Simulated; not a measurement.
# Br on Pt(100): change of the work function, part 2 of 5

Aim: the work function of Pt(100) at several coverages of Br (hollow site), and the dipole that each adsorbate carries.

Plane-wave DFT, PBE, built-in PAW (the session's first sound run).

So far, work function, upper face (eV): step 2 (the clean slab) 5.65.

## Step 3: Adsorbate added, k-mesh 6×6×1, coverage 0.25 ML

System of this step: Br/Pt(100). The cell holds 17 atoms: 16 Pt and 1 Br. Cell: a = 5.544 Å, b = 5.544 Å, c = 25.766 Å, α = 90.0°, β = 90.0°, γ = 90.0°. Vacuum lies along c.

The clean slab as it ended is repeated in the plane and the adsorbate is set on one face; the cell's size fixes the coverage, and the k-mesh shrinks with it to keep the sampling density about even. Adsorbate and upper layers relax, since the dipole depends on the height.

Contents of input.yaml:

```yaml
crystal:
  lattice:
    - [5.5437171646, 0.0, 0.0]
    - [0.0, 5.5437171646, 0.0]
    - [0.0, 0.0, 25.7659214593]
  atoms:
    - { symbol: Pt, position: [0.25, 0.25, 0.3492985886] }
    - { symbol: Pt, position: [0.0, 0.0, 0.425368059] }
    - { symbol: Pt, position: [0.25, 0.25, 0.5029462065] }
    - { symbol: Pt, position: [0.0, 0.0, 0.5793088324] }
    - { symbol: Pt, position: [0.25, 0.75, 0.3492985886] }
    - { symbol: Pt, position: [0.0, 0.5, 0.425368059] }
    - { symbol: Pt, position: [0.25, 0.75, 0.5029462065] }
    - { symbol: Pt, position: [0.0, 0.5, 0.5793088324] }
    - { symbol: Pt, position: [0.75, 0.25, 0.3492985886] }
    - { symbol: Pt, position: [0.5, 0.0, 0.425368059] }
    - { symbol: Pt, position: [0.75, 0.25, 0.5029462065] }
    - { symbol: Pt, position: [0.5, 0.0, 0.5793088324] }
    - { symbol: Pt, position: [0.75, 0.75, 0.3492985886] }
    - { symbol: Pt, position: [0.5, 0.5, 0.425368059] }
    - { symbol: Pt, position: [0.75, 0.75, 0.5029462065] }
    - { symbol: Pt, position: [0.5, 0.5, 0.5793088324] }
    - { symbol: Br, position: [0.25, 0.25, 0.6507014114] }
kpoints:
  mp_grid: { grid: [6, 6, 1] }
hamiltonian:
  xc: pbe
scf:
  occupations: { method: fermi_dirac, width: 0.1 }
  convergence: { dr2_threshold: 1.0e-08 }
efield:
  axis: 3
  dipole_correction: true
  ramp_position: 0.97
  ramp_width: 0.06
relax:
  f_tol: 0.02
  max_steps: 60
  constraints: [{ sites: [0, 1, 4, 5, 8, 9, 12, 13] }]
output:
  bader: true
  dos: { projected: true, e_range: [-8, 4] }
  write_potential: true
  write_density: true
  volumetric_format: npy
  elf: true
```

Command:

```console
$ dft run input.yaml --threads 4 --pin off --max-ram 12288MiB --backend cpu --events-out ev --progress --plain --runs-dir out
```

Numbers of over 12 decimals in the logs are rounded to 6 here.

The program printed:

```text
[...]
Crystal: 17 atoms, lattice volume = 791.859 Å³
Basis set: ecut = 420 eV, 15523 PW (Γ), exchange–correlation on 80×80×360 points (8 copies of the dense FFT grid, shifted against one another)
Bands: 177, of which v1, the nominal top of the filled ones, is band 148 counted from 1 (147 counted from 0)
Symmetry: 8 space group operations
[...]
k-points: 10 of 36
[...]
SCF iter   1: F=—  HF=-203146.371294 eV  |F-HF|=—  |Δ(HF+E_count)|=         —  Δρ=1.22e-2  dr2=2.05e1  ethr=1.77e-3  p=0.057 e·Å  D=1.30e-2 V/Å  ΔV_dip=-0.34 eV  dr2_dipole=7.16e0  V_vac-E_F(+/−)=4.73/5.06 eV  ⟨swp⟩=7.3  Hψ=7558  notcnv=0  defer=72
[...]
SCF iter  13: F=-203146.095624 eV  HF=-203146.095624 eV  |F-HF|=1.37e-8  |Δ(HF+E_count)|=   1.94e-8  Δρ=3.98e-7  dr2=4.75e-9  ethr=3.39e-12  p=0.140 e·Å  D=3.20e-2 V/Å  ΔV_dip=-0.83 eV  dr2_dipole=1.34e-9  V_vac-E_F(+/−)=4.84/5.66 eV  ⟨swp⟩=18.6  Hψ=14118  notcnv=0
SCF 1 converged in 13 iterations: F = -203146.095624 eV  dr2 = 4.75e-9
[...]
relax step   1: F+E_penalty+E_count = -203146.09562390 eV  Δ(F+E_penalty+E_count) = +0.000e0 eV  max|allowed force component| = 6.846e-1 eV/Å  Δτ_max = 0.0000 Å  (13 SCF iters, accepted)
[...]
SCF iter  12: F=-203146.145378 eV  HF=-203146.145378 eV  |F-HF|=1.84e-8  |Δ(HF+E_count)|=   4.23e-8  Δρ=6.32e-7  dr2=6.02e-9  ethr=1.52e-12  p=0.136 e·Å  D=3.10e-2 V/Å  ΔV_dip=-0.80 eV  dr2_dipole=1.52e-11  V_vac-E_F(+/−)=4.87/5.67 eV  ⟨swp⟩=15.0  Hψ=12923  notcnv=0
SCF 2 converged in 12 iterations: F = -203146.145378 eV  dr2 = 6.02e-9
relax step   2: F+E_penalty+E_count = -203146.14537768 eV  Δ(F+E_penalty+E_count) = -4.975e-2 eV  max|allowed force component| = 4.390e-1 eV/Å  Δτ_max = 0.1204 Å  (12 SCF iters, accepted)
SCF iter   1: F=—  HF=-203146.214408 eV  |F-HF|=—  |Δ(HF+E_count)|=         —  Δρ=3.42e-3  dr2=3.48e-1  ethr=4.85e-4  p=0.136 e·Å  D=3.10e-2 V/Å  ΔV_dip=-0.80 eV  dr2_dipole=1.11e-1  V_vac-E_F(+/−)=4.86/5.66 eV  ⟨swp⟩=4.3  Hψ=3867  notcnv=0  defer=131
[...]
SCF iter  11: F=-203146.203591 eV  HF=-203146.203591 eV  |F-HF|=1.10e-8  |Δ(HF+E_count)|=   3.31e-8  Δρ=5.67e-7  dr2=5.44e-9  ethr=3.39e-12  p=0.143 e·Å  D=3.28e-2 V/Å  ΔV_dip=-0.84 eV  dr2_dipole=1.91e-10  V_vac-E_F(+/−)=4.82/5.67 eV  ⟨swp⟩=15.3  Hψ=12887  notcnv=0
SCF 3 converged in 11 iterations: F = -203146.203591 eV  dr2 = 5.44e-9
relax step   3: F+E_penalty+E_count = -203146.20359105 eV  Δ(F+E_penalty+E_count) = -5.821e-2 eV  max|allowed force component| = 8.258e-2 eV/Å  Δτ_max = 0.0631 Å  (11 SCF iters, accepted)
[...]
relax step   4: F+E_penalty+E_count = -203146.20493126 eV  Δ(F+E_penalty+E_count) = -1.340e-3 eV  max|allowed force component| = 5.925e-2 eV/Å  Δτ_max = 0.0062 Å  (9 SCF iters, accepted)
SCF iter   1: F=—  HF=-203146.206944 eV  |F-HF|=—  |Δ(HF+E_count)|=         —  Δρ=5.47e-4  dr2=1.45e-2  ethr=1.08e-5  p=0.146 e·Å  D=3.34e-2 V/Å  ΔV_dip=-0.86 eV  dr2_dipole=5.02e-3  V_vac-E_F(+/−)=4.81/5.67 eV  ⟨swp⟩=3.0  Hψ=3447  notcnv=0  defer=93
[...]
SCF iter  10: F=-203146.205547 eV  HF=-203146.205547 eV  |F-HF|=1.14e-8  |Δ(HF+E_count)|=   2.63e-8  Δρ=5.52e-7  dr2=4.26e-9  ethr=3.39e-12  p=0.151 e·Å  D=3.45e-2 V/Å  ΔV_dip=-0.89 eV  dr2_dipole=5.31e-12  V_vac-E_F(+/−)=4.78/5.67 eV  ⟨swp⟩=13.1  Hψ=12200  notcnv=0
SCF 5 converged in 10 iterations: F = -203146.205547 eV  dr2 = 4.26e-9
relax step   5: F+E_penalty+E_count = -203146.20554689 eV  Δ(F+E_penalty+E_count) = -6.156e-4 eV  max|allowed force component| = 1.192e-2 eV/Å  Δτ_max = 0.0177 Å  (10 SCF iters, accepted)
NSCF: frozen V_eff on 10 k-points
[...]
SCF converged after 10 iterations
Free energy (F): -203146.205547 eV
[...]
Internal energy: -203145.280912 eV  (E = F + TS)
E sigma→0 (E₀):  -203145.743230 eV
Entropy (-TS):   -0.924634 eV (-54.390 meV/atom)
Fermi energy:    3.825004 eV
Dipole field:    D = 0.034456 V/Å  (p = 0.150784 e·Å, saw-weighted, corrected)
Work function:   Φ+ = 4.7815 eV   Φ− = 5.6693 eV
[...]
--- Forces (eV/Å), atoms counted from 1 ---
  atom   1  Pt     0.00000000     0.00000000    -0.29134976
  atom   2  Pt    -0.05758974    -0.05758974     0.08530078
  atom   3  Pt     0.00000000     0.00000000     0.00044764
  atom   4  Pt     0.00398899     0.00398899     0.00593677
  atom   5  Pt    -0.00000000     0.00000000    -0.01623831
  atom   6  Pt    -0.05758974     0.05758974     0.08530078
  atom   7  Pt     0.00000000     0.00000000    -0.00291236
  atom   8  Pt     0.00398899    -0.00398899     0.00593677
  atom   9  Pt    -0.00000000     0.00000000    -0.01623831
  atom  10  Pt     0.05758974    -0.05758974     0.08530078
  atom  11  Pt     0.00000000     0.00000000    -0.00291236
  atom  12  Pt    -0.00398899     0.00398899     0.00593677
  atom  13  Pt     0.00000000     0.00000000    -0.02593520
  atom  14  Pt     0.05758974     0.05758974     0.08530078
  atom  15  Pt     0.00000000     0.00000000    -0.01192166
  atom  16  Pt    -0.00398899    -0.00398899     0.00593677
  atom  17  Br     0.00000000     0.00000000     0.00210329
  max |Σ_I F_I| component: 6.85e-6 eV/Å
--- Band table (eV; the first three rows and the last of 10) ---
  k-point 0: bands = [... 144 lower, 3.9346, 4.0347, 4.0347, 4.2857, 4.3713, 4.3719, 4.8000, 4.8685, ... 25 higher]
  k-point 1: bands = [... 144 lower, 3.7943, 3.8453, 3.9327, 4.0225, 4.0412, 4.1069, 4.3442, 4.4184, ... 25 higher]
  k-point 2: bands = [... 144 lower, 3.7015, 3.7495, 3.8288, 3.8495, 3.9216, 4.0459, 4.0495, 4.1016, ... 25 higher]
  k-point 9: bands = [... 144 lower, 2.8978, 3.2510, 3.2510, 3.7085, 3.8538, 3.8780, 3.8885, 3.8885, ... 25 higher]
--- Relaxed structure (5 steps of the walk, 5 accepted, 0 SCFs on fresh bases) ---
  F+E_penalty+E_count = -203146.20554689 eV   max|allowed force component| = 1.192e-2 eV/Å
  atoms:
    - { symbol: Pt, position: [0.25, 0.25, 0.3492985886] }
    - { symbol: Pt, position: [0.0, 0.0, 0.425368] }
    - { symbol: Pt, position: [0.25, 0.25, 0.502915] }
    - { symbol: Pt, position: [-0.00511619, -0.00511619, 0.581459] }
    - { symbol: Pt, position: [0.25, 0.75, 0.3492985886] }
    - { symbol: Pt, position: [0.0, 0.5, 0.425368] }
    - { symbol: Pt, position: [0.25, 0.75, 0.502325] }
    - { symbol: Pt, position: [-0.00511619, 0.505116, 0.581459] }
    - { symbol: Pt, position: [0.75, 0.25, 0.3492985886] }
    - { symbol: Pt, position: [0.5, 0.0, 0.425368] }
    - { symbol: Pt, position: [0.75, 0.25, 0.502325] }
    - { symbol: Pt, position: [0.505116, -0.00511619, 0.581459] }
    - { symbol: Pt, position: [0.75, 0.75, 0.3492985886] }
    - { symbol: Pt, position: [0.5, 0.5, 0.425368] }
    - { symbol: Pt, position: [0.75, 0.75, 0.506188] }
    - { symbol: Pt, position: [0.505116, 0.505116, 0.581459] }
    - { symbol: Br, position: [0.25, 0.25, 0.650357] }
--- Bader charges: 17 sites ---
  site symbol  charge [e]  shift [e]
     0     Pt     -0.0594     0.0000
     1     Pt      0.0525     0.0000
     2     Pt      0.0281     0.0000
     3     Pt     -0.0024     0.0002
     4     Pt     -0.0461     0.0000
     5     Pt      0.0525     0.0000
     6     Pt      0.0339     0.0000
     7     Pt     -0.0024     0.0002
     8     Pt     -0.0461     0.0000
     9     Pt      0.0525     0.0000
    10     Pt      0.0339     0.0000
    11     Pt     -0.0024     0.0002
    12     Pt     -0.0473     0.0000
    13     Pt      0.0525     0.0000
    14     Pt      0.0298     0.0000
    15     Pt     -0.0024     0.0002
    16     Br     -0.1274     0.0007
  estimated error of the sums over rays = 3.2e-4 e
```

Wall time 3 min (4 threads of Intel Xeon 6975P-C (Granite Rapids), shared host); peak memory 3.6 GiB; 12 min of CPU time.

This run has no spin polarisation although its electron count is odd.

The steps of the relaxation:

| step | energy less that of the first step (eV) | largest force component (eV/Å) |
| --- | --- | --- |
| 1 | 0.0000 | 0.6846 |
| 2 | -0.0498 | 0.4390 |
| 3 | -0.1080 | 0.0826 |
| 4 | -0.1093 | 0.0593 |
| 5 | -0.1099 | 0.0119 |

The run keeps the 8 symmetry operations that it works with, so distortions that break them were not tested.

The atoms that moved most (Å):

```
atom      dx      dy      dz  length
Pt15   0.000   0.000   0.084   0.084
Pt16   0.028   0.028   0.055   0.068
 Pt8  -0.028   0.028   0.055   0.068
Pt12   0.028  -0.028   0.055   0.068
 Pt4  -0.028  -0.028   0.055   0.068
Pt11   0.000   0.000  -0.016   0.016
 Pt7   0.000   0.000  -0.016   0.016
Br17   0.000   0.000  -0.009   0.009
```

Final coordinates:

```xyz
17
Lattice="5.5437 0.0000 0.0000 0.0000 5.5437 0.0000 0.0000 0.0000 25.7659" Properties=species:S:1:pos:R:3
Pt    1.3859    1.3859    9.0000
Pt    0.0000    0.0000   10.9600
Pt    1.3859    1.3859   12.9581
Pt   -0.0284   -0.0284   14.9818
Pt    1.3859    4.1578    9.0000
Pt    0.0000    2.7719   10.9600
Pt    1.3859    4.1578   12.9429
Pt   -0.0284    2.8002   14.9818
Pt    4.1578    1.3859    9.0000
Pt    2.7719    0.0000   10.9600
Pt    4.1578    1.3859   12.9429
Pt    2.8002   -0.0284   14.9818
Pt    4.1578    4.1578    9.0000
Pt    2.7719    2.7719   10.9600
Pt    4.1578    4.1578   13.0424
Pt    2.8002    2.8002   14.9818
Br    1.3859    1.3859   16.7570
```

This step gave:

```
energy at zero smearing        : -203145.7432 eV
work function, upper face      : 4.781 eV
work function, lower face      : 5.669 eV
dipole along the normal        : 0.1508 e·Å
step between the vacuum levels : -0.8878 eV
```

Running mean over 1.96 Å of the planar mean; the ramp of the sawtooth is left out. Electron's electrostatic potential energy less the Fermi level against z:

| z (Å) | electron's electrostatic potential energy less the Fermi level (eV) |
| --- | --- |
| 3.5 | 5.67 |
| 4.0 | 5.67 |
| 4.5 | 5.67 |
| 5.0 | 5.67 |
| 5.5 | 5.66 |
| 6.0 | 5.63 |
| 6.5 | 5.50 |
| 7.0 | 4.98 |
| 7.5 | 2.59 |
| 8.0 | -3.02 |
| 8.5 | -8.76 |
| 9.0 | -11.3 |
| 9.5 | -11.8 |
| 10.0 | -12.0 |
| 10.5 | -12.1 |
| 11.0 | -12.1 |
| 11.5 | -11.8 |
| 12.0 | -11.6 |
| 12.5 | -11.8 |
| 13.0 | -12.0 |
| 13.5 | -11.7 |
| 14.0 | -11.4 |
| 14.5 | -11.6 |
| 15.0 | -11.6 |
| 15.5 | -9.95 |
| 16.0 | -5.63 |
| 16.5 | -1.14 |
| 17.0 | 0.979 |
| 17.5 | 2.24 |
| 18.0 | 3.67 |
| 18.5 | 4.53 |
| 19.0 | 4.73 |
| 19.5 | 4.77 |
| 20.0 | 4.78 |
| 20.5 | 4.78 |
| 21.0 | 4.78 |
| 21.5 | 4.78 |
| 22.0 | 4.78 |
| 22.5 | 4.78 |

The density of states has structure finer than the step of the table below, so its rows give means over 0.5 eV, whole bins alone (the curve runs from -8 to 1.98 eV). Peaks (eV: height): -4.78: 54.2, -3.76: 44.0, -3.34: 50.8, -3.22: 44.9, -3.16: 40.7, -2.14: 49.0, -0.03: 41.8.

The density of states by energy, zero at the Fermi level; means over each step:

```
energy (eV)  density of states (states/eV a cell)
       -7.5                                  3.01
       -7.0                                  4.90
       -6.5                                  10.8
       -6.0                                  21.1
       -5.5                                  20.6
       -5.0                                  24.1
       -4.5                                  18.9
       -4.0                                  24.8
       -3.5                                  27.9
       -3.0                                  27.1
       -2.5                                  20.3
       -2.0                                  26.6
       -1.5                                  25.7
       -1.0                                  27.3
       -0.5                                  27.8
        0.0                                  28.1
        0.5                                  9.70
        1.0                                  5.53
        1.5                                  4.85
```

Projected DOS per atom over height of the atomic layer and energy from the Fermi level. Layers: Pt4 Pt4 Pt4 Pt4 Br from below.

Ten even steps from '0' (0.05 states/eV) to '9' (2.45 states/eV), each cell a mean:
```
00000
00000
11010
22221
77762
86561
94470
74580
74460
94580
63361
79971
45652
55654
34545
35546
37524
27635
03423
02211
00000
00000
```
Columns: height of the atomic layer (Å) from 9 to 16.8 (not evenly spaced); rows upwards: energy from the Fermi level (eV) from -7.96 to 1.95.

ELF in the ca plane at fractional y = 0.250, with atoms of Pt and Br within 0.2 Å of it. It is the smooth field of the valence electrons, not physical close to the nuclei.

Values, 8 rows by 16 columns, each cell a mean:
```
0.29 0.34 0.24 0.24 0.27 0.35 0.23 0.24 0.13 0.13 0.06 0.01 0.00 0.00 0.00 0.00
0.47 0.64 0.29 0.16 0.46 0.63 0.27 0.15 0.07 0.01 0.00 0.00 0.00 0.00 0.00 0.00
0.42 0.58 0.27 0.18 0.41 0.58 0.25 0.17 0.08 0.02 0.01 0.00 0.00 0.00 0.00 0.00
0.28 0.29 0.24 0.25 0.25 0.29 0.23 0.25 0.18 0.26 0.12 0.01 0.00 0.00 0.00 0.00
0.30 0.34 0.24 0.24 0.27 0.34 0.23 0.21 0.60 0.80 0.46 0.05 0.00 0.00 0.00 0.00
0.47 0.64 0.29 0.16 0.45 0.63 0.27 0.20 0.50 0.50 0.66 0.10 0.00 0.00 0.00 0.00
0.42 0.58 0.27 0.18 0.40 0.58 0.25 0.20 0.60 0.63 0.63 0.09 0.00 0.00 0.00 0.00
0.28 0.29 0.24 0.25 0.25 0.29 0.23 0.23 0.47 0.70 0.36 0.04 0.00 0.00 0.00 0.00
```
Columns run along c (16.0 Å, from fractional 0.31 to 0.93 of the cell), rows up along a (5.5 Å). Atoms in or near the plane, at fractional coordinates: Pt at (0.35, 0.25), Pt at (0.50, 0.25), Pt at (0.35, 0.75), Pt at (0.50, 0.75), Br at (0.65, 0.25).

Valence density in the ca plane at fractional y = 0.250, with atoms of Pt and Br within 0.2 Å of it. It is the smooth field of the valence electrons, not physical close to the nuclei.

Ten steps, logarithmic in the rise over the least value, from '0' (0 e/Å³) to '9' (11 e/Å³), each cell a mean:
```
12343322222233432222221110000000000000000000
24676432222346764222211000000000000000000000
36898632212368986321110000000000000000000000
37999742112479997321110000000000000000000000
36898632222368986321111000000000000000000000
24676432222346764222211000000000000000000000
12333322222233432222221110000000000000000000
12233222332223332222222222100000000000000000
13455322222234543222223344321000000000000000
25788532222357875322223455431000000000000000
36999742112379997321124433542000000000000000
36999742112379997321124433542000000000000000
25787532222357875322223455431000000000000000
13454322222234543222222344321000000000000000
12233222332223332222222222100000000000000000
```
Columns run along c (16.0 Å, from fractional 0.31 to 0.93 of the cell), rows up along a (5.5 Å). Atoms in or near the plane, at fractional coordinates: Pt at (0.35, 0.25), Pt at (0.50, 0.25), Pt at (0.35, 0.75), Pt at (0.50, 0.75), Br at (0.65, 0.25).

Electrostatic potential energy in the ca plane at fractional y = 0.250, with atoms of Pt and Br within 0.2 Å of it. With pseudopotentials it is smooth inside the atoms' cores, unlike the true potential.

Values in eV, 8 rows by 16 columns, each cell a mean:
```
  0 -14   4   4  -2 -14   4   5   8   8   9   9   9   9   9   9
-26 -63  -3   6 -30 -62  -1   8   9   9   9   9   9   9   9   9
-19 -54  -1   6 -23 -52   1   7   8   9   9   9   9   9   9   9
  4  -3   4   4   2  -3   5   4   7   8   9   9   9   9   9   9
  0 -14   4   4  -2 -14   4   4  -4  -6   7   9   9   9   9   9
-25 -63  -3   6 -29 -62  -2   5 -41 -51   5   9   9   9   9   9
-19 -53  -1   6 -22 -53   0   5 -32 -40   6   9   9   9   9   9
  4  -3   4   4   2  -3   5   4   2   2   8   9   9   9   9   9
```
Columns run along c (16.0 Å, from fractional 0.31 to 0.93 of the cell; values clipped at the 3rd and 97th percentile), rows up along a (5.5 Å). Atoms in or near the plane, at fractional coordinates: Pt at (0.35, 0.25), Pt at (0.50, 0.25), Pt at (0.35, 0.75), Pt at (0.50, 0.75), Br at (0.65, 0.25).

The relaxation took 5 steps and lowered the energy by 0.11 eV; the largest force on the free atoms ends at 0.012 eV/Å.

By hand: a sheet of dipoles makes a step −p/(ε₀A) in the electron's potential. With e/ε₀ = 180.95 V·Å, p = 0.1508 e·Å and A = 30.73 Å², that is −180.95 × (0.1508) / 30.73 = -0.888 eV, and the two vacuum levels of the run differ by -0.888 eV.

The covered face has 4.78 eV, -0.87 eV against the clean one; the bare back face has moved by +0.02 eV, a measure of how thin the slab is.

(Part 2 of 5 ends here.)

[Logs are printed without paths, hosts, clocks, repeated set-up lines and the standing remarks that a program may print on its own settings, such as how far it seeks lower states.]

[Hosts, paths, dates, database ids (printed as entryN), source tags and the programs' standing remarks are cut or masked in the printed files.]

[Maps of the electrostatic potential energy from the program leave out the sawtooth potential of an applied field or a dipole correction, so their vacuum need not be flat; planar profiles and work functions include it.]
